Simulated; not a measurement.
## The stack of graphene under 1T-SiO2, upper layer turned by 180° between two gates

Aim: screening and gap of the neutral stack of graphene under 1T-SiO2, upper layer turned by 180° between oppositely charged gates.

Main program and level: unnamed code; plane-wave DFT, LDA, built-in PAW, in the first sound run; inputs show where later runs differ.

**1. The starting structure**

The cell holds 5 atoms: 2 C, 2 O and 1 Si. Its edges and angles: a = 2.444 Å, b = 2.444 Å, c = 22.984 Å, α = 90.0°, β = 90.0°, γ = 120.0°. Regions: layer 1: graphene, 2 atoms (2 C); layer 2: 1T-SiO2, 3 atoms (2 O and 1 Si). Vacuum lies along c.

**2. Relaxation**

The starting cell is a guess, so the in-plane lattice and the atoms are relaxed first, with the slab cut off from its images along the normal. The program lengthens the vector along the normal by itself, so c and the volume that it reports differ from the typed ones.

input.yaml

```yaml
crystal:
  lattice:
    - [2.4443985, 0.0, 0.0]
    - [-1.22219925, 2.116911198, 0.0]
    - [0.0, 0.0, 22.9840399999]
  atoms:
    - { symbol: C, position: [0.6666666667, 0.3333333333, 0.3915760676] }
    - { symbol: C, position: [0.3333333333, 0.6666666667, 0.3915760676] }
    - { symbol: O, position: [0.6666666667, 0.3333333333, 0.5275399799] }
    - { symbol: Si, position: [0.3333333333, 0.6666666667, 0.5679819562] }
    - { symbol: O, position: [0.0, 0.0, 0.6084239324] }
  periodic: [true, true, false]
kpoints:
  mp_grid: { grid: [18, 18, 1] }
hamiltonian:
  xc: lda
scf:
  occupations: { method: fermi_dirac, width: 0.05 }
  convergence: { dr2_threshold: 1.0e-09 }
relax:
  f_tol: 0.004
  max_steps: 90
  cell: {}
output:
  write_potential: true
  write_density: true
  volumetric_format: npy
```

On the command line:

```
$ dft run input.yaml --threads 4 --pin off --max-ram 6144MiB --backend cpu --events-out ev --progress --plain --runs-dir out
```

Numbers of over 12 decimals in the logs are rounded to 6 here.

What it wrote:

```text
Warning: crystal.periodic: the lattice vector that does not repeat stood 0.000° off the slab's normal, 22.984 Å along it as the deck builds it. The run solves the slab on a vector along the normal, 33.768 Å long, with every atom where it was (on the deck's vector they left 18.00 Å outside them, and the widest stretch free of ions among them is 3.12 Å). A fractional position that the run reports is one of the run's ce [...]
Warning: relax.cell: scf.convergence.dr2_threshold = 1e-9 eV is looser than the 2.22695866959e-10 eV advised for a relaxation that steers and ends on the stress (1e-10 eV for each atom of the cell: 5, times the square of relax.cell.stress_2d_tol = 0.05 N/m over 15.0 Å (the atoms' height at the walk's start and 5 Å past either face), 3.337e-2 GPa, over a crystal's default 0.05). What an SCF threshold leaves in a stress goes as its square root, and in the free energy as the threshold itself, and one threshold admits the most on a small cell: [figures from the program's tests cut] Set scf.convergence.dr2_threshold to 2.22695866959e-10 eV or tighter. [rest of the remark cut]
crystal.periodic: the lattice vector that does not repeat stood 0.000° off the slab's normal, 22.984 Å along it as the deck builds it. The run solves the slab on a vector along the normal, 33.768 Å long, with every atom where it was (on the deck's vector they left 18.00 Å outside them, and the widest stretch free of ions among them is 3.12 Å). A fractional position that the run reports is one of the run's cell, which [...]
Engine: dft, aarch64-unknown-linux-gnu
Pseudopotentials: kind: paw
Pseudopotential: C, paw, valence charge 4, recommended cutoff 420 eV (normal), C.paw
Pseudopotential: O, paw, valence charge 6, recommended cutoff 420 eV (normal), O.paw
Pseudopotential: Si, paw, valence charge 4, recommended cutoff 420 eV (normal), Si.paw
Functional definition: SPW92
  exchange = slater_x
  correlation = pw_c
Crystal: 5 atoms, lattice volume = 174.735 Å³
Basis set: ecut = 420 eV, 3311 PW (Γ)
Bands: 17, of which v1, the nominal top of the filled ones, is band 12 counted from 1 (11 counted from 0)
Symmetry: 6 space group operations
Space group: P3m1 (ITA 156), of the structure as read, at distance tolerance 5.6e-5 Å
k-points: 37 of 324 (time reversal used)
Non-local potential: C, projectors of the file, l = 0: 2, l = 1: 2, l = 2: 1
Non-local potential: O, projectors of the file, l = 0: 2, l = 1: 2, l = 2: 1
Non-local potential: Si, projectors of the file, l = 0: 2, l = 1: 2, l = 2: 2
PAW form: soft (Blöchl's): semilocal exchange-correlation on the pseudo side does not see the compensation charge
PAW frozen core: C, regenerated for the run's functional, and the local potential with it (the file was generated under x = pbe(κ = 0.804, μ = 0.219515), c = pbe(β = 0.066725))
PAW frozen core: O, regenerated for the run's functional, and the local potential with it (the file was generated under x = pbe(κ = 0.804, μ = 0.219515), c = pbe(β = 0.066725))
PAW frozen core: Si, regenerated for the run's functional, and the local potential with it (the file was generated under x = pbe(κ = 0.804, μ = 0.219515), c = pbe(β = 0.066725))
PAW one-centre angular grid: C, 110 points (default); XC on 64 Gauss nodes
PAW one-centre angular grid: O, 110 points (default); XC on 64 Gauss nodes
PAW one-centre angular grid: Si, 110 points (default); XC on 64 Gauss nodes
Initial density: superposition of atomic densities (neutral atoms: chi_scale 0, normalization atom), corrected by the library's trained network
Initial wavefunctions: pseudopotential atomic-orbital guess
Functional: x = slater, c = lda
SCF iter   1: F=—  HF=-2207.291890 eV  |F-HF|=—  |Δ(HF+E_count)|=         —  Δρ=1.09e-2  dr2=5.91e-1  ethr=1.77e-3  ⟨swp⟩=14.5  Hψ=7167  notcnv=0
preconditioner: auto → LDOS  [metal: Δε(μ)=0.070 eV  Ē_g=16.212 eV  σ=0.050 eV  W_gap=0.34  n_scr=20 (ndim 8)  ℏωp=13.8 eV  f_vac=0.751  D(μ)=0.11/eV (n_scr^D=2)  β→1.0]
SCF iter   2: F=—  HF=-2207.133066 eV  |F-HF|=—  |Δ(HF+E_count)|=   1.59e-1  Δρ=1.01e-2  dr2=2.20e-1  ethr=1.77e-3  ⟨swp⟩=5.0  Hψ=1947  notcnv=0  defer=34
SCF iter   3: F=—  HF=-2207.081870 eV  |F-HF|=—  |Δ(HF+E_count)|=   5.12e-2  Δρ=6.27e-3  dr2=1.76e-1  ethr=9.16e-4  ⟨swp⟩=7.8  Hψ=2369  notcnv=0  defer=44
SCF iter   4: F=—  HF=-2207.048537 eV  |F-HF|=—  |Δ(HF+E_count)|=   3.33e-2  Δρ=4.02e-3  dr2=4.71e-2  ethr=7.33e-4  ⟨swp⟩=6.5  Hψ=2141  notcnv=0  defer=34
SCF iter   5: F=—  HF=-2207.037412 eV  |F-HF|=—  |Δ(HF+E_count)|=   1.11e-2  Δρ=8.62e-4  dr2=2.44e-3  ethr=1.96e-4  ⟨swp⟩=5.5  Hψ=1758  notcnv=0  defer=34
SCF iter   6: F=—  HF=-2207.036985 eV  |F-HF|=—  |Δ(HF+E_count)|=   4.27e-4  Δρ=2.22e-4  dr2=9.29e-5  ethr=1.02e-5  ⟨swp⟩=4.3  Hψ=1658  notcnv=0  defer=34
SCF iter   7: F=—  HF=-2207.036984 eV  |F-HF|=—  |Δ(HF+E_count)|=   8.21e-7  Δρ=7.35e-5  dr2=6.85e-6  ethr=3.87e-7  ⟨swp⟩=3.4  Hψ=1504  notcnv=0  defer=34
SCF iter   8: F=—  HF=-2207.036985 eV  |F-HF|=—  |Δ(HF+E_count)|=   1.09e-6  Δρ=2.25e-5  dr2=6.25e-7  ethr=2.86e-8  ⟨swp⟩=3.3  Hψ=1332  notcnv=0  defer=34
SCF iter   9: F=—  HF=-2207.036970 eV  |F-HF|=—  |Δ(HF+E_count)|=   1.53e-5  Δρ=5.32e-6  dr2=3.70e-8  ethr=2.60e-9  ⟨swp⟩=3.5  Hψ=1450  notcnv=0  defer=34
SCF iter  10: F=—  HF=-2207.036970 eV  |F-HF|=—  |Δ(HF+E_count)|=   1.37e-8  Δρ=8.75e-7  dr2=1.25e-9  ethr=1.54e-10  ⟨swp⟩=3.4  Hψ=1329  notcnv=0  defer=34
SCF iter  11: F=-2207.036970 eV  HF=-2207.036970 eV  |F-HF|=2.01e-10  |Δ(HF+E_count)|=  6.05e-10  Δρ=2.68e-7  dr2=1.17e-10  ethr=4.17e-12  ⟨swp⟩=13.3  Hψ=5501  notcnv=0
SCF 1 converged in 11 iterations: F = -2207.036970 eV  dr2 = 1.17e-10
  greatest PAW one-centre occupation: 0.870 electrons in one spin orbital (limit 2), on the O atom at site 2 (counted from 0), in its partial waves of l = 0
relax step   1: F+E_penalty+E_count = -2207.03697006 eV  Δ(F+E_penalty+E_count) = +0.000e0 eV  max|allowed force component| = 1.256e0 eV/Å  Δτ_max = 0.0000 Å  P = +37.411 N/m  Ω = 174.735 Å³  fix = [c, alpha, beta]  reactions: c +0.000 N/m  (11 SCF iters, accepted)
Crystal: 5 atoms, lattice volume = 181.768 Å³
Basis set: ecut = 420 eV, 3467 PW (Γ)
Initial density: handed on by an earlier stage of this run
Initial wavefunctions: those handed on with the density
iter 1 solved again at ethr=2.66e-3 eV; its pass at ethr=3.10e-3 eV (dr2=6.38e-1 eV) is discarded
SCF iter   1: F=—  HF=-2207.578127 eV  |F-HF|=—  |Δ(HF+E_count)|=         —  Δρ=2.15e-2  dr2=6.42e-1  ethr=2.66e-3  ⟨swp⟩=1.1  Hψ=6806  notcnv=0
[...]
[... from here on, the SCF cycles and remarks between the steps are left out ...]
relax step   4: F+E_penalty+E_count = -2207.48934404 eV  Δ(F+E_penalty+E_count) = -3.855e-3 eV  max|allowed force component| = 2.162e-1 eV/Å  Δτ_max = 0.0460 Å  P = +0.848 N/m  Ω = 188.874 Å³  energy of the carried Pulay correction = -2.002e-2 eV  fix = [c, alpha, beta]  reactions: c +0.000 N/m  (9 SCF iters, accepted)
relax step   5: F+E_penalty+E_count = -2207.49198992 eV  Δ(F+E_penalty+E_count) = -2.646e-3 eV  max|allowed force component| = 1.589e-1 eV/Å  Δτ_max = 0.1103 Å  P = -0.069 N/m  Ω = 189.311 Å³  energy of the carried Pulay correction = -2.061e-2 eV  fix = [c, alpha, beta]  reactions: c -0.000 N/m  (10 SCF iters, accepted)
relax step   6: F+E_penalty+E_count = -2207.49291467 eV  Δ(F+E_penalty+E_count) = -9.248e-4 eV  max|allowed force component| = 8.773e-3 eV/Å  Δτ_max = 0.0125 Å  P = -0.008 N/m  Ω = 189.226 Å³  energy of the carried Pulay correction = -2.049e-2 eV  fix = [c, alpha, beta]  reactions: c -0.000 N/m  (8 SCF iters, accepted)
relax step   7: F+E_penalty+E_count = -2207.49293045 eV  Δ(F+E_penalty+E_count) = -1.578e-5 eV  max|allowed force component| = 2.051e-3 eV/Å  Δτ_max = 0.0052 Å  P = +0.008 N/m  Ω = 189.227 Å³  energy of the carried Pulay correction = -2.050e-2 eV  fix = [c, alpha, beta]  reactions: c +0.000 N/m  (8 SCF iters, accepted)
relax step   8: F+E_penalty+E_count = -2207.52741698 eV  Δ(F+E_penalty+E_count) = -3.449e-2 eV  max|allowed force component| = 1.347e-2 eV/Å  Δτ_max = 0.0000 Å  P = +1.145 N/m  Ω = 189.227 Å³  fix = [c, alpha, beta]  reactions: c +0.000 N/m  stress off target by 1.15e0 N/m on what of the cell is left free  SCF on the basis re-selected at this cell (its energy is not comparable with the rows above)  (7 SCF iters)
relax step   9: F+E_penalty+E_count = -2207.52725064 eV  Δ(F+E_penalty+E_count) = +1.663e-4 eV  max|allowed force component| = 9.984e-3 eV/Å  Δτ_max = 0.0044 Å  P = +0.119 N/m  Ω = 189.746 Å³  energy of the carried Pulay correction = -7.702e-4 eV  fix = [c, alpha, beta]  reactions: c +0.000 N/m  (7 SCF iters, accepted)
relax step  10: F+E_penalty+E_count = -2207.52715957 eV  Δ(F+E_penalty+E_count) = +9.107e-5 eV  max|allowed force component| = 3.723e-3 eV/Å  Δτ_max = 0.0015 Å  P = +0.001 N/m  Ω = 189.816 Å³  energy of the carried Pulay correction = -8.748e-4 eV  fix = [c, alpha, beta]  reactions: c +0.000 N/m  (7 SCF iters, accepted)
iter 1 solved again at ethr=6.65e-7 eV; its pass at ethr=3.10e-3 eV (dr2=1.60e-4 eV) is discarded
SCF iter   1: F=—  HF=-2207.527907 eV  |F-HF|=—  |Δ(HF+E_count)|=         —  Δρ=2.80e-5  dr2=1.08e-7  ethr=6.65e-7  ⟨swp⟩=5.7  Hψ=10410  notcnv=0
eigensolver tolerance schedule: the retry pair's looser diagonalisation over-reported the residual by 1480.93 of it (diagonalisation noise at 0.47 of the residual, at the tolerance the schedule requests for it); recorded, not acted on — ethr = c·dr2/N_el stays at c = 1.0e-1
preconditioner: auto → LDOS  [metal: Δε(μ)=0.018 eV  Ē_g=16.940 eV  σ=0.050 eV  W_gap=0.09  n_scr=20 (ndim 8)  ℏωp=13.1 eV  f_vac=0.745  D(μ)=0.12/eV (n_scr^D=2)  β→1.0]
SCF iter   2: F=—  HF=-2207.528079 eV  |F-HF|=—  |Δ(HF+E_count)|=   1.72e-4  Δρ=9.17e-6  dr2=1.05e-7  ethr=4.49e-10  ⟨swp⟩=5.5  Hψ=2411  notcnv=0
SCF iter   3: F=—  HF=-2207.528075 eV  |F-HF|=—  |Δ(HF+E_count)|=   4.88e-6  Δρ=4.49e-6  dr2=2.65e-8  ethr=4.38e-10  ⟨swp⟩=2.4  Hψ=1104  notcnv=0
SCF iter   4: F=—  HF=-2207.528079 eV  |F-HF|=—  |Δ(HF+E_count)|=   4.14e-6  Δρ=1.20e-6  dr2=1.86e-9  ethr=1.11e-10  ⟨swp⟩=3.3  Hψ=1371  notcnv=0
SCF iter   5: F=-2207.528079 eV  HF=-2207.528079 eV  |F-HF|=3.85e-8  |Δ(HF+E_count)|=   6.69e-7  Δρ=5.14e-7  dr2=7.94e-10  ethr=4.17e-12  ⟨swp⟩=20.0  Hψ=6854  notcnv=0
SCF 11 converged in 5 iterations: F = -2207.528079 eV  dr2 = 7.94e-10
relax step  11: F+E_penalty+E_count = -2207.52807942 eV  Δ(F+E_penalty+E_count) = -9.199e-4 eV  max|allowed force component| = 3.378e-3 eV/Å  Δτ_max = 0.0000 Å  P = +0.012 N/m  Ω = 189.816 Å³  fix = [c, alpha, beta]  reactions: c +0.000 N/m  stress off target by 1.24e-2 N/m on what of the cell is left free  SCF on the basis re-selected at this cell (its energy is not comparable with the rows above)  (5 SCF iters)
basis re-selected at this cell: Δ(F+E_penalty+E_count) = -9.199e-4 eV, ΔP = +0.012 N/m vs the last step (what re-selecting the basis moved, of the pressure what is left beyond the Pulay correction that the steps carried, after the strain that the cell walked since its last selection, with what the two solves' SCF thresholds leave and, on support functions, any second-order correction that the steps lacked; it is no m [...]
WARN: The output density's exchange-correlation potential varies sharply where the density is thin. Do not read a vacuum level from v_tot or v_xc, or from such a field of the output density. On a cell that repeats whose density bears no net charge and no dipole along the vacuum's axis use v_es (v_loc + v_h of the components); under efield.dipole_correction with no amplitude use v_es + v_field, which holds any externa [...]
SCF converged after 5 iterations
Free energy (F): -2207.528079 eV
Harris-Foulkes:  -2207.528079 eV  (|F-HF|=3.85e-8)
Internal energy: -2207.527229 eV  (E = F + TS)
E sigma→0 (E₀):  -2207.527654 eV
Entropy (-TS):   -0.000851 eV (-0.170 meV/atom)
Fermi energy:    -4.811783 eV
--- Per-component energies (eV) ---
  E_band       = -374.681239
  E_kinetic    = 586.598821
  E_local      = -56872.160174  (includes V_loc(G=0)·N_el)
  E_nonlocal   = 180.038247
  E_hartree    = 28090.551772
  E_xc         = -298.419277
  E_vxc        = -356.567519  (∫ρ·V_xc dr)
  E_paw        = -965.771586  (= ΣΔE_a)
  E_vpaw       = -93.700564  (= ΣTr[D̂ρ^β])
  E_aug_tail   = 0.005177  (compensation charges beyond the density's cutoff)
  E_ewald      = 27071.225953
  E_core_change = 0.403839  (= ΣΔE_core)
  E_smearing   = -0.000851  (= −TS)
  E_closure    = 0.000000  (closes the sum)
  Σ components = -2207.528079   (vs F -2207.528079, Δ=0.00e0)
--- Forces (eV/Å), atoms counted from 1 ---
  atom   1  C      0.00000000     0.00000000     0.00202932
  atom   2  C      0.00000000    -0.00000000    -0.00248565
  atom   3  O      0.00000000     0.00000000     0.00325685
  atom   4  Si     0.00000000    -0.00000000    -0.00016686
  atom   5  O     -0.00000000    -0.00000000    -0.00323856
  max |Σ_I F_I| component: 6.05e-4 eV/Å
--- 2D stress c σ (N/m, compression-positive) ---
        0.012376      -0.000000      -0.000000
       -0.000000       0.012376      -0.000000
       -0.000000      -0.000000       0.000000
  P = ½ c Tr σ = 0.0124 N/m
--- Band table (eV; the first three rows and the last of 37) ---
  k-point 0: bands = [... 8 lower, -9.9981, -9.9981, -7.8606, -7.8606, -1.2340, -0.6612, -0.0322, 0.3779, ... 1 higher]
  k-point 1: bands = [... 8 lower, -10.0947, -10.0080, -8.1414, -8.0015, -1.0737, -0.5624, 0.0761, 0.5140, ... 1 higher]
  k-point 2: bands = [... 8 lower, -10.0498, -9.8722, -8.9110, -8.3770, -0.6673, -0.2680, 0.3935, 0.8025, ... 1 higher]
  k-point 36: bands = [... 8 lower, -13.9255, -10.3526, -10.3373, -4.8209, -4.8026, 2.5645, 4.5795, 4.7587, ... 1 higher]
  the weakly bound empty levels are not read free of the cell's end (no_gap_told)
--- Relaxed structure (9 steps of the walk, 9 accepted, 2 SCFs on fresh bases) ---
  F+E_penalty+E_count = -2207.52807942 eV   max|allowed force component| = 3.378e-3 eV/Å   (the final SCF, on the basis selected at the relaxed cell)
  cell:  # Å, volume = 189.8157 Å³
    - [2.547696, 0, 0]
    - [-1.273848, 2.206369, 0]
    - [0, 0, 33.768080]
  atoms:
    - { symbol: C, position: [0.666667, 0.333333, 0.264054] }
    - { symbol: C, position: [0.333333, 0.666667, 0.264062] }
    - { symbol: O, position: [0.666667, 0.333333, 0.360618] }
    - { symbol: Si, position: [0.333333, 0.666667, 0.388236] }
    - { symbol: O, position: [0, 0, 0.415858] }
```

Elapsed: 40 s, on 4 threads of Arm Neoverse V1, shared host; peak memory 0.48 GiB; 2.6 min of CPU time.

Step by step:

```csv
step,energy less that of the first step (eV),largest force component (eV/Å),volume (Å³)
1,0.0000,1.2563,174.74
2,-0.3371,0.8643,181.77
3,-0.4485,0.2348,188.81
4,-0.4524,0.2162,188.87
5,-0.4550,0.1589,189.31
6,-0.4559,0.0088,189.23
7,-0.4560,0.0021,189.23
8*,-0.4904,0.0135,189.23
9,-0.4903,0.0100,189.75
10,-0.4902,0.0037,189.82
11*,-0.4911,0.0034,189.82
```

Relaxation steps marked * repeat the geometry before them on a plane-wave basis chosen anew for their cell, so energy and pressure can jump there.

Forces are held to the 6 operations that the run works with; a distortion that breaks them can't arise in this run.

```csv
cell as run,before,after,change
a (Å),2.444,2.548,+4.2 %
b (Å),2.444,2.548,+4.2 %
```

The atoms that moved most (Å, along periodic axes as changes of fractional coordinates times the final cell, across vacuum about the mean position):

```csv
atom,dx,dy,dz,length
C1,0.000,0.000,-0.083,0.083
C2,0.000,0.000,-0.083,0.083
O5,0.000,0.000,0.059,0.059
Si4,0.000,0.000,0.055,0.055
O3,0.000,0.000,0.052,0.052
```

The relaxed structure:

```xyz
5
Lattice="2.5477 0.0000 0.0000 -1.2738 2.2064 0.0000 0.0000 0.0000 33.7681" Properties=species:S:1:pos:R:3
C     1.2738    0.7355    8.9166
C     0.0000    1.4709    8.9169
O     1.2738    0.7355   12.1774
Si    0.0000    1.4709   13.1100
O     0.0000    0.0000   14.0427
```

This step gave:

- energy at zero smearing: -2207.5277 eV

The lattice constant a goes from 2.444 to 2.548 Å.

(Continued in part 2 of 3.)

[Logs are printed without paths, hosts, clocks, repeated set-up lines and the standing remarks that a program may print on its own settings, such as how far it seeks lower states.]

[Hosts, paths, dates, database ids (printed as entryN), source tags and the programs' standing remarks are cut or masked in the printed files.]

[Maps of the electrostatic potential energy from the program leave out the sawtooth potential of an applied field or a dipole correction, so their vacuum need not be flat; planar profiles and work functions include it.]
